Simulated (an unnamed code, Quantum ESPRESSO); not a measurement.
# The work function of Ta(100), 5 layers, one monolayer of Al on top sites, level by level, part 3 of 6

Aim: the work function of each face of Ta(100), 5 layers, one monolayer of Al on top sites, and how it moves with functional, pseudopotentials and boundary condition.

Quantum ESPRESSO 7.5; plane-wave DFT, PBE, GBRV ultrasoft pseudopotentials; geometry and cross-check by the unnamed code with PAW datasets.

So far. Step 4 (Electrostatic potential): The vacuum is flat to 1.1 meV/Å, so its level is well defined. Inside the slab the curve depends on the local part of the pseudopotentials; only the vacuum level has a meaning of its own. Step 5 (Macroscopic average): Where the running mean is not flat inside, average.x's window, rounded to the grid, doesn't match the spacings there.

## (6) Valence density

plot_num = 0 writes the valence density.

Contents of rho.in:

```
&inputpp
  prefix = 'scf'
  outdir = './out'
  filplot = 'rho.dat'
  plot_num = 0
/
```

Command:

```console
OMP_NUM_THREADS=1 mpirun -n 4 pp.x -in rho.in > rho.out
```

The log of the run:

```text
[banner, memory and clock lines left out]
Program POST-PROC v.7.5 starts

          URL

     ./out/scf.save/

     IMPORTANT: XC functional enforced from input :
     Exchange-correlation= PBE
                           (   1   4   3   4   0   0   0)
     Any further DFT definition will be discarded
     Please, verify this is what you really want

     negative rho (up, down):  4.911E-01 0.000E+00

     Adding external electric field

     Computed dipole along edir(3) :
        Dipole               -0.0273 Ry au,         -0.0693 Debye
        Dipole field         -0.0002 Ry au,

        Potential amp.        0.0168 Ry
        Total length         46.4782 bohr

     Calling punch_plot, plot_num =   0
     Writing data to file  rho.dat
     Message from routine chdens:
     namelist plot not found or invalid, exiting
```

This step gave:

```
electrons by integration : 68.00 e
```

The valence density, planar mean oscillates, so the rows of the table below give means over windows of 0.5 Å about each position, cut where the curve ends. Its maxima inside the range that stand out by 2 % of the span (Å: e/Å³): 8.08: 0.846, 8.54: 0.881, 9.68: 0.898, 10.25: 0.885, 11.39: 0.895, 11.84: 0.893, 13.09: 0.898, 13.55: 0.922, 14.57: 0.899, 17.65: 0.120. Its minima: 8.31: 0.823, 9.11: 0.437, 9.91: 0.846, 10.82: 0.429, 11.61: 0.842, 12.41: 0.412, 13.32: 0.860, 14.01: 0.560, 16.28: 0.0973.

Mean over planes. The valence density, planar mean by z; means over each step:

| z (Å) | valence density, planar mean (e/Å³) |
| --- | --- |
| 3.5 | 4.8e-5 |
| 4.0 | 1.4e-4 |
| 4.5 | 3.9e-4 |
| 5.0 | 0.00108 |
| 5.5 | 0.00306 |
| 6.0 | 0.00846 |
| 6.5 | 0.0229 |
| 7.0 | 0.0628 |
| 7.5 | 0.253 |
| 8.0 | 0.759 |
| 8.5 | 0.838 |
| 9.0 | 0.530 |
| 9.5 | 0.730 |
| 10.0 | 0.867 |
| 10.5 | 0.641 |
| 11.0 | 0.591 |
| 11.5 | 0.865 |
| 12.0 | 0.763 |
| 12.5 | 0.478 |
| 13.0 | 0.833 |
| 13.5 | 0.878 |
| 14.0 | 0.634 |
| 14.5 | 0.840 |
| 15.0 | 0.808 |
| 15.5 | 0.336 |
| 16.0 | 0.113 |
| 16.5 | 0.102 |
| 17.0 | 0.109 |
| 17.5 | 0.114 |
| 18.0 | 0.103 |
| 18.5 | 0.0767 |
| 19.0 | 0.0356 |
| 19.5 | 0.0124 |
| 20.0 | 0.00398 |
| 20.5 | 0.00122 |
| 21.0 | 3.8e-4 |
| 21.5 | 1.2e-4 |
| 22.0 | 3.5e-5 |

Valence density in the ca plane at fractional y = 0.000, with atoms of Ta and Al within 0.2 Å of it. It is the smooth field of the valence electrons, not physical close to the nuclei.

Ten steps, logarithmic in the rise over the least value, from '0' (-1.6 e/Å³) to '9' (4.4 e/Å³), each cell a mean:
```
99977778999977778999977777777777777777777777
99877777899877777899877777777777777777777777
77777777777777777777777777777777777777777777
77777777777777777777777777777777777777777777
77777777777777777777777777777777777777777777
77777777777777777777777777777777777777777777
88777777888777777888777777777777777777777777
99877777999977778999877777777777777777777777
48977778967987778909977777877777777777777777
```
Columns run along c (16.0 Å, from fractional 0.32 to 0.94 of the cell), rows up along a (3.3 Å). Atoms in or near the plane, at fractional coordinates: Ta at (0.32, 0.00), Ta at (0.45, 0.00), Ta at (0.58, 0.00), Al at (0.69, 0.00).

The density integrates to 68.000 electrons, as the 68 of the input ask.

## (7) Projections on atomic orbitals

projwfc.x splits the states by atom and orbital; the spilling says how much the atomic basis misses.

Contents of pdos.in:

```
&projwfc
  prefix = 'scf'
  outdir = './out'
  filpdos = 'pdos'
  Emin = -3.852
  Emax = 8.148
  DeltaE = 0.1
  ngauss = 0
  degauss = 0.01
/
```

Command:

```console
OMP_NUM_THREADS=1 mpirun -n 4 projwfc.x -in pdos.in > pdos.out
```

The log of the run:

```text
[banner, memory and clock lines left out]
Program PROJWFC v.7.5 starts

          URL

     ./out/scf.save/

     IMPORTANT: XC functional enforced from input :
     Exchange-correlation= PBE
                           (   1   4   3   4   0   0   0)
     Any further DFT definition will be discarded
     Please, verify this is what you really want

     negative rho (up, down):  4.911E-01 0.000E+00

     Adding external electric field

     Computed dipole along edir(3) :
        Dipole               -0.0273 Ry au,         -0.0693 Debye
        Dipole field         -0.0002 Ry au,

        Potential amp.        0.0168 Ry
        Total length         46.4782 bohr

     Gaussian broadening (read from input): ngauss,degauss=   0    0.010000

     Calling projwave ....
     one sub-group per band group will be used

     linear algebra parallelized on   4 procs

  Problem Sizes
  natomwfc =           69
  nx       =           35
  nbnd     =           41
  nkstot   =           34
  npwx     =         2104
  nkb      =          134

     Atomic states used for projection
     (read from pseudopotential files):

     state #   1: atom   1 (Ta ), wfc  1 (l=0 m= 1)
     state #   2: atom   1 (Ta ), wfc  2 (l=1 m= 1)
     state #   3: atom   1 (Ta ), wfc  2 (l=1 m= 2)
     state #   4: atom   1 (Ta ), wfc  2 (l=1 m= 3)
     state #   5: atom   1 (Ta ), wfc  3 (l=2 m= 1)
     state #   6: atom   1 (Ta ), wfc  3 (l=2 m= 2)
     state #   7: atom   1 (Ta ), wfc  3 (l=2 m= 3)
     state #   8: atom   1 (Ta ), wfc  3 (l=2 m= 4)
     state #   9: atom   1 (Ta ), wfc  3 (l=2 m= 5)
     state #  10: atom   1 (Ta ), wfc  4 (l=0 m= 1)
     state #  11: atom   1 (Ta ), wfc  5 (l=1 m= 1)
     state #  12: atom   1 (Ta ), wfc  5 (l=1 m= 2)
     state #  13: atom   1 (Ta ), wfc  5 (l=1 m= 3)
     state #  14: atom   2 (Ta ), wfc  1 (l=0 m= 1)
     state #  15: atom   2 (Ta ), wfc  2 (l=1 m= 1)
     state #  16: atom   2 (Ta ), wfc  2 (l=1 m= 2)
     state #  17: atom   2 (Ta ), wfc  2 (l=1 m= 3)
     state #  18: atom   2 (Ta ), wfc  3 (l=2 m= 1)
     state #  19: atom   2 (Ta ), wfc  3 (l=2 m= 2)
     state #  20: atom   2 (Ta ), wfc  3 (l=2 m= 3)
     state #  21: atom   2 (Ta ), wfc  3 (l=2 m= 4)
     state #  22: atom   2 (Ta ), wfc  3 (l=2 m= 5)
     state #  23: atom   2 (Ta ), wfc  4 (l=0 m= 1)
     state #  24: atom   2 (Ta ), wfc  5 (l=1 m= 1)
     state #  25: atom   2 (Ta ), wfc  5 (l=1 m= 2)
     state #  26: atom   2 (Ta ), wfc  5 (l=1 m= 3)
     state #  27: atom   3 (Ta ), wfc  1 (l=0 m= 1)
     state #  28: atom   3 (Ta ), wfc  2 (l=1 m= 1)
     state #  29: atom   3 (Ta ), wfc  2 (l=1 m= 2)
     state #  30: atom   3 (Ta ), wfc  2 (l=1 m= 3)
     state #  31: atom   3 (Ta ), wfc  3 (l=2 m= 1)
     state #  32: atom   3 (Ta ), wfc  3 (l=2 m= 2)
     state #  33: atom   3 (Ta ), wfc  3 (l=2 m= 3)
     state #  34: atom   3 (Ta ), wfc  3 (l=2 m= 4)
     state #  35: atom   3 (Ta ), wfc  3 (l=2 m= 5)
     state #  36: atom   3 (Ta ), wfc  4 (l=0 m= 1)
     state #  37: atom   3 (Ta ), wfc  5 (l=1 m= 1)
     state #  38: atom   3 (Ta ), wfc  5 (l=1 m= 2)
     state #  39: atom   3 (Ta ), wfc  5 (l=1 m= 3)
     state #  40: atom   4 (Ta ), wfc  1 (l=0 m= 1)
     state #  41: atom   4 (Ta ), wfc  2 (l=1 m= 1)
     state #  42: atom   4 (Ta ), wfc  2 (l=1 m= 2)
     state #  43: atom   4 (Ta ), wfc  2 (l=1 m= 3)
     state #  44: atom   4 (Ta ), wfc  3 (l=2 m= 1)
     state #  45: atom   4 (Ta ), wfc  3 (l=2 m= 2)
     state #  46: atom   4 (Ta ), wfc  3 (l=2 m= 3)
     state #  47: atom   4 (Ta ), wfc  3 (l=2 m= 4)
     state #  48: atom   4 (Ta ), wfc  3 (l=2 m= 5)
     state #  49: atom   4 (Ta ), wfc  4 (l=0 m= 1)
     state #  50: atom   4 (Ta ), wfc  5 (l=1 m= 1)
     state #  51: atom   4 (Ta ), wfc  5 (l=1 m= 2)
     state #  52: atom   4 (Ta ), wfc  5 (l=1 m= 3)
     state #  53: atom   5 (Ta ), wfc  1 (l=0 m= 1)
     state #  54: atom   5 (Ta ), wfc  2 (l=1 m= 1)
     state #  55: atom   5 (Ta ), wfc  2 (l=1 m= 2)
     state #  56: atom   5 (Ta ), wfc  2 (l=1 m= 3)
     state #  57: atom   5 (Ta ), wfc  3 (l=2 m= 1)
     state #  58: atom   5 (Ta ), wfc  3 (l=2 m= 2)
     state #  59: atom   5 (Ta ), wfc  3 (l=2 m= 3)
     state #  60: atom   5 (Ta ), wfc  3 (l=2 m= 4)
     state #  61: atom   5 (Ta ), wfc  3 (l=2 m= 5)
     state #  62: atom   5 (Ta ), wfc  4 (l=0 m= 1)
     state #  63: atom   5 (Ta ), wfc  5 (l=1 m= 1)
     state #  64: atom   5 (Ta ), wfc  5 (l=1 m= 2)
     state #  65: atom   5 (Ta ), wfc  5 (l=1 m= 3)
     state #  66: atom   6 (Al ), wfc  1 (l=0 m= 1)
     state #  67: atom   6 (Al ), wfc  2 (l=1 m= 1)
     state #  68: atom   6 (Al ), wfc  2 (l=1 m= 2)
     state #  69: atom   6 (Al ), wfc  2 (l=1 m= 3)

[... projections of each state ...]
Lowdin Charges:

     Atom #   1: total charge =  12.8812, s =  2.4371,
     Atom #   1: total charge =  12.8812, p =  6.8024, pz=  2.1957, px=  2.3034, py=  2.3034,
     Atom #   1: total charge =  12.8812, d =  3.6416, dz2=  0.7486, dxz=  0.7095, dyz=  0.7095, dx2-y2=  0.7314, dxy=  0.7427,
     Atom #   2: total charge =  13.1018, s =  2.3001,
     Atom #   2: total charge =  13.1018, p =  6.9989, pz=  2.3508, px=  2.3240, py=  2.3240,
     Atom #   2: total charge =  13.1018, d =  3.8028, dz2=  0.6536, dxz=  0.8543, dyz=  0.8543, dx2-y2=  0.6174, dxy=  0.8232,
     Atom #   3: total charge =  12.9582, s =  2.2782,
     Atom #   3: total charge =  12.9582, p =  6.8921, pz=  2.3067, px=  2.2927, py=  2.2927,
     Atom #   3: total charge =  12.9582, d =  3.7880, dz2=  0.6155, dxz=  0.8110, dyz=  0.8110, dx2-y2=  0.7185, dxy=  0.8320,
     Atom #   4: total charge =  13.1121, s =  2.2939,
     Atom #   4: total charge =  13.1121, p =  6.9132, pz=  2.3043, px=  2.3045, py=  2.3045,
     Atom #   4: total charge =  13.1121, d =  3.9050, dz2=  0.6665, dxz=  0.8701, dyz=  0.8701, dx2-y2=  0.6260, dxy=  0.8723,
     Atom #   5: total charge =  13.1413, s =  2.3924,
     Atom #   5: total charge =  13.1413, p =  6.9690, pz=  2.3663, px=  2.3014, py=  2.3014,
     Atom #   5: total charge =  13.1413, d =  3.7799, dz2=  0.8861, dxz=  0.6948, dyz=  0.6948, dx2-y2=  0.7069, dxy=  0.7973,
     Atom #   6: total charge =   2.7405, s =  1.3007,
     Atom #   6: total charge =   2.7405, p =  1.4398, pz=  0.4568, px=  0.4915, py=  0.4915,
     Atom #   6: total charge =   2.7405, d =  0.0000, dz2=  0.0000, dxz=  0.0000, dyz=  0.0000, dx2-y2=  0.0000, dxy=  0.0000,
     Spilling Parameter:   0.0010
```

This step gave:

| Quantity | Value |
| --- | --- |
| spilling of the projection | 0.001 |

Projected DOS an atom over height of the atomic layer and energy from the Fermi level. Columns are the atomic layers from the bottom up.

Ten even steps from '_' (0.00 states/eV) to '@' (2.55 states/eV), each cell a mean:
```
%%::::::##::
@@--::::**--
++----==++--
++--====--..
**==++==**--
****%%**##::
++++--++==__
::::::----::
::--::----__
--==--==--..
--------::..
::----::::..
..::::::::..
..........::
____........
________....
____________
____________
____________
____________
____________
____________
```
Columns: height of the atomic layer (Å) from 8.3 to 17.6 (not evenly spaced); rows upwards: energy from the Fermi level (eV) from -8.00 to 0.900.

The atomic orbitals miss 0.1 % of the occupied states; for empty states the projections can miss much more.

## (8) Self-consistent run: open boundaries by the effective screening medium

Open boundaries by another road: assume_isolated = 'esm' with bc1, the slab centred on z = 0.

Contents of esm.in:

```
&control
  prefix = 'esm'
  outdir = './out'
  pseudo_dir = './pseudo'
  calculation = 'scf'
  tprnfor = .true.
/
&system
  ibrav = 0
  nat = 6
  ntyp = 2
  ecutwfc = 40
  ecutrho = 200
  occupations = 'smearing'
  smearing = 'mv'
  degauss = 0.02
  assume_isolated = 'esm'
  esm_bc = 'bc1'
/
&electrons
  conv_thr = 1e-07
  mixing_beta = 0.4
  electron_maxstep = 120
  mixing_mode = 'local-TF'
/
ATOMIC_SPECIES
  Ta  180.9479  ta_pbe_v1.uspp.F.UPF
  Al  26.9815  al_pbe_v1.uspp.F.UPF
CELL_PARAMETERS angstrom
  3.31000000000000 0.00000000000000 0.00000000000000
  0.00000000000000 3.31000000000000 0.00000000000000
  0.00000000000000 0.00000000000000 25.62000000000000
ATOMIC_POSITIONS crystal
  Ta  0.000000000000 0.000000000000 -0.181460874402
  Ta  0.500000000000 0.500000000000 -0.116862904002
  Ta  0.000000000000 0.000000000000 -0.052264933702
  Ta  0.500000000000 0.500000000000 0.013327282145
  Ta  0.000000000000 0.000000000000 0.071712955023
  Al  0.000000000000 0.000000000000 0.181460874402
K_POINTS automatic
  8 8 1 0 0 0
```

Command:

```console
OMP_NUM_THREADS=1 mpirun -n 4 pw.x -nk 4 -in esm.in > esm.out
```

The log of the run:

```text
[banner, memory and clock lines left out]
Program PWSCF v.7.5 starts
[citation notice left out]

[...]
Message from routine setup:
[...]
bravais-lattice index     =            0
     lattice parameter (alat)  =       6.2550  a.u.
     unit-cell volume          =    1894.2257 (a.u.)^3
     number of atoms/cell      =            6
     number of atomic types    =            2
     number of electrons       =        68.00
     number of Kohn-Sham states=           41
     kinetic-energy cutoff     =      40.0000  Ry
     charge density cutoff     =     200.0000  Ry
     scf convergence threshold =      1.0E-07
     mixing beta               =       0.4000
     number of iterations used =            8  local-TF  mixing
     Exchange-correlation= SLA  PW   PBE  PBE
                           (   1   4   3   4   0   0   0)

     Effective Screening Medium Method
     Boundary Conditions: Vacuum-Slab-Vacuum
     total charge in unit cell        =   0.0000
     grid points for fit at edges     =        4

[...]
PseudoPot. # 1 for Ta read from file:
     ./pseudo/ta_pbe_v1.uspp.F.UPF
     Pseudo is Ultrasoft + core correction, Zval = 13.0
     Generated by new atomic code, or converted to UPF format
     Using radial grid of  921 points,  7 beta functions with:
                l(1) =   0
                l(2) =   0
                l(3) =   1
                l(4) =   1
                l(5) =   2
                l(6) =   2
                l(7) =   3
     Q(r) pseudized with  6 coefficients,  rinner =    1.300   1.300   1.300
                                                       1.300   1.300   1.300
                                                       1.300

     PseudoPot. # 2 for Al read from file:
     ./pseudo/al_pbe_v1.uspp.F.UPF
     Pseudo is Ultrasoft + core correction, Zval =  3.0
     Generated by new atomic code, or converted to UPF format
     Using radial grid of  893 points,  3 beta functions with:
                l(1) =   0
                l(2) =   1
                l(3) =   2
     Q(r) pseudized with  8 coefficients,  rinner =    0.900   0.900   0.900
                                                       0.900   0.900

     atomic species   valence    mass     pseudopotential
     Ta               13.00   180.94790     Ta( 1.00)
     Al                3.00    26.98150     Al( 1.00)

      8 Sym. Ops. (no inversion) found

[...]
number of k points=    15  Marzari-Vanderbilt smearing, width (Ry)=  0.0200
[...]
Dense  grid:    90381 G-vectors     FFT dimensions: (  30,  30, 225)

     Smooth grid:    64803 G-vectors     FFT dimensions: (  25,  25, 200)

     Initial potential from superposition of free atoms

     starting charge      67.9920, renormalised to      68.0000

     negative rho (up, down):  4.732E-01 0.000E+00
     Starting wfcs are   69 randomized atomic wfcs

     Self-consistent Calculation

     iteration #  1     ecut=    40.00 Ry     beta= 0.40
     Davidson diagonalization with overlap
     ethr =  1.00E-02,  avg # of iterations =  1.2

     negative rho (up, down):  4.791E-01 0.000E+00

     total energy              =    -715.76182592 Ry
     estimated scf accuracy    <       6.69806670 Ry

     iteration #  2     ecut=    40.00 Ry     beta= 0.40
[...]
negative rho (up, down):  4.938E-01 0.000E+00

[...]
total energy              =    -715.35158143 Ry
     estimated scf accuracy    <       3.63552476 Ry

     iteration #  3     ecut=    40.00 Ry     beta= 0.40
[...]
negative rho (up, down):  4.918E-01 0.000E+00

[...]
total energy              =    -715.67945043 Ry
     estimated scf accuracy    <       1.34822170 Ry

     iteration #  4     ecut=    40.00 Ry     beta= 0.40
[...]
negative rho (up, down):  4.909E-01 0.000E+00

[...]
total energy              =    -715.66249764 Ry
     estimated scf accuracy    <       0.64251807 Ry

     iteration #  5     ecut=    40.00 Ry     beta= 0.40
[...]
negative rho (up, down):  4.872E-01 0.000E+00

[...]
total energy              =    -715.70359498 Ry
     estimated scf accuracy    <       0.10880965 Ry

     iteration #  6     ecut=    40.00 Ry     beta= 0.40
[...]
negative rho (up, down):  4.875E-01 0.000E+00

[...]
total energy              =    -715.78561669 Ry
     estimated scf accuracy    <       0.51184157 Ry

[...]
iteration # 35     ecut=    40.00 Ry     beta= 0.40
[...]
negative rho (up, down):  4.919E-01 0.000E+00

[...]
total energy              =    -715.78461564 Ry
     estimated scf accuracy    <       0.00000091 Ry

     iteration # 36     ecut=    40.00 Ry     beta= 0.40
[...]
negative rho (up, down):  4.919E-01 0.000E+00

[...]
total energy              =    -715.78458572 Ry
     estimated scf accuracy    <       0.00000018 Ry

     iteration # 37     ecut=    40.00 Ry     beta= 0.40
[...]
negative rho (up, down):  4.919E-01 0.000E+00

[...]
total energy              =    -715.78458469 Ry
     estimated scf accuracy    <       0.00000012 Ry

     iteration # 38     ecut=    40.00 Ry     beta= 0.40
[...]
negative rho (up, down):  4.919E-01 0.000E+00

[...]
End of self-consistent calculation

          k = 0.0000 0.0000 0.0000 (  8049 PWs)   bands (ev):

   -72.4103 -71.9686 -71.4818 -71.3850 -71.1813 -38.9384 -38.7600 -38.7600
   -38.5318 -38.4449 -38.4449 -38.1931 -38.0335 -38.0335 -37.8795 -37.6912
   -37.6912 -37.5368 -37.4305 -37.4305 -11.7077 -10.6369  -9.7446  -8.1161
    -7.8549  -7.6629  -7.0662  -7.0255  -5.3255  -5.2062  -4.1953  -3.6563
    -3.6563  -3.4757  -3.4757  -3.4473  -3.0822  -2.9985  -2.9985  -2.7539
    -1.5355

          k = 0.0000 0.1250 0.0000 (  8071 PWs)   bands (ev):

   -72.4090 -71.9666 -71.4769 -71.3869 -71.1825 -38.9424 -38.7958 -38.7516
   -38.5528 -38.4836 -38.4281 -38.1775 -38.1063 -38.0183 -37.8228 -37.7310
   -37.6993 -37.5051 -37.4529 -37.4522 -11.3887 -10.4067  -9.5352  -7.9933
    -7.6590  -7.4417  -7.1088  -6.7003  -5.3590  -5.1222  -4.3155  -4.1506
    -4.0466  -3.9194  -3.4383  -3.3904  -3.3400  -3.2212  -2.1540  -2.1491
    -2.1111

[...]
the Fermi energy is    -4.1099 ev

!    total energy              =    -715.78458217 Ry
     estimated scf accuracy    <       0.00000006 Ry
     smearing contrib. (-TS)   =      -0.00191184 Ry
     internal energy E=F+TS    =    -715.78267032 Ry

     The total energy is F=E-TS. E is the sum of the following terms:
     one-electron contribution =    8283.17261858 Ry
     hartree contribution      =   -4164.18911217 Ry
     xc contribution           =    -214.94539802 Ry
     ewald contribution        =   -4619.82077871 Ry

     convergence has been achieved in  38 iterations

     negative rho (up, down):  4.919E-01 0.000E+00

     Forces acting on atoms (cartesian axes, Ry/au):

     atom    1 type  1   force =     0.00000000    0.00000000    0.05262406
     atom    2 type  1   force =     0.00000000    0.00000000   -0.05648354
     atom    3 type  1   force =     0.00000000    0.00000000    0.00418950
     atom    4 type  1   force =     0.00000000    0.00000000    0.00121397
     atom    5 type  1   force =     0.00000000    0.00000000   -0.00118624
     atom    6 type  2   force =     0.00000000    0.00000000   -0.00019397

     Total force =     0.077331     Total SCF correction =     0.001160

[...]
```

Numbers from this step:

* free energy: -9738.7454 eV
* Fermi energy: -4.110 eV
* vacuum line at the lower end of the cell, over the Fermi level: 3.986 eV
* vacuum line at the upper end of the cell, over the Fermi level: 4.233 eV

The potential energy, planar mean oscillates, so the rows of the table below give means over windows of 1.7 Å about each position, cut where the curve ends. Its maxima inside the range that stand out by 2 % of the span (Å: eV): -3.1: -4.90, -1.4: -4.89, 0.2: -4.98, 3.3: 2.31. Its minima: -3.9: -6.17, -2.2: -6.19, -0.5: -5.93, 1.1: -7.55, 4.7: -8.14.

Electrostatic potential energy of an electron; zero at the Fermi level. Potential energy, planar mean against z; means over each step:

| z (Å) | potential energy, planar mean (eV) |
| --- | --- |
| -11.90 | 3.99 |
| -10.20 | 3.99 |
| -8.50 | 3.96 |
| -6.80 | 3.24 |
| -5.10 | -3.64 |
| -3.40 | -5.51 |
| -1.70 | -5.50 |
| 0.00 | -5.57 |
| 1.70 | -5.81 |
| 3.40 | 0.0833 |
| 5.10 | -3.54 |
| 6.80 | 3.84 |
| 8.50 | 4.23 |
| 10.20 | 4.23 |
| 11.90 | 4.23 |

The vacuum levels are read from the outermost 0.7 Å of the cell on either side.

The run needed 38 iterations to bring the estimated error under 1e-07 Ry; the largest force on any atom, held or free, is 1.45 eV/Å.

The upper level is 4.233 eV against 4.229 eV from the periodic run.

(Continued in part 4 of 6.)

[Logs are printed without paths, hosts, clocks, repeated set-up lines and the standing remarks that a program may print on its own settings, such as how far it seeks lower states.]

[Hosts, paths, dates, database ids (printed as entryN), source tags and the programs' standing remarks are cut or masked in the printed files.]

[Maps of the electrostatic potential energy from the unnamed code leave out the sawtooth potential of an applied field or a dipole correction, so their vacuum need not be flat; planar profiles and work functions include it.]
